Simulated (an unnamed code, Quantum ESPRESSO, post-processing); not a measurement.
# Calculated records

### Ballistic transmission: Co chain with one atom pushed 0.5 Å aside at constant bond length

The cell holds 11 atoms: 11 Co. Its edges and angles: a = 7.500 Å, b = 7.500 Å, c = 23.532 Å, α = 90.0°, β = 90.0°, γ = 90.0°. Regions: left lead, 5 atoms (5 Co); channel, 1 atom (1 Co); right lead, 5 atoms (5 Co). Vacuum lies along a and b. The structure is stacked along c, and the current runs across the ab planes.

```
method                                                     : plane-wave DFT, LDA, GBRV ultrasoft pseudopotentials (and 3 further levels or steps)
program                                                    : Quantum ESPRESSO 7.5, post-processing and the unnamed code
settings of one run                                        : cutoff 34 Ry, smearing, Marzari-Vanderbilt smearing, smearing width 0.01 Ry, nspin 2, starting magnetization(1) 0.33, SCF threshold 1.00e-7 Ry, gbrv-lda-1.5 potentials, collinear spin, 1×1×3 k-mesh, mpi ranks 4, pools 1, omp threads 1, starting moments 2 2 2 2 2 2 2 2 2 2 2 μB
notes                                                      : The run is spin-polarised, with a total moment of 23.80 μB a cell (absolute 24.22). The geometry is as built, not relaxed, and the leads are short.
conductance from T at the Fermi level, a cell (G₀ = 2e²/h) : 3.42 G₀
spin polarisation of the transmission                      : -0.71
the same conductance by unnamed                            : 3.41 G₀
```

The junction conducts 3.42 G₀ a cell at the Fermi level (LDA, GBRV ultrasoft). At the Fermi level the junction passes 98 % of what the leads offer, nearly all.

Measured cost of this study's runs, whether or not they are used above (Co, 11 atoms), on shared hosts:

| program | run | level | k-mesh | cutoff | hardware | runs | wall time |
| --- | --- | --- | --- | --- | --- | --- | --- |
| unnamed code | SCF and transmission | LDA, spin-polarised | 1×1×4 | 420 eV | 4 threads of AMD EPYC 7B13 (Zen 3) | 1 | 1.7 min |

Each time is that of one step. Some steps read the files of earlier runs, which need not all be listed here.

[Logs are printed without paths, hosts, clocks, repeated set-up lines and the standing remarks that a program may print on its own settings, such as how far it seeks lower states.]

[Hosts, paths, dates, database ids (printed as entryN), source tags and the programs' standing remarks are cut or masked in the printed files.]

[Maps of the electrostatic potential energy from the unnamed code leave out the sawtooth potential of an applied field or a dipole correction, so their vacuum need not be flat; planar profiles and work functions include it.]
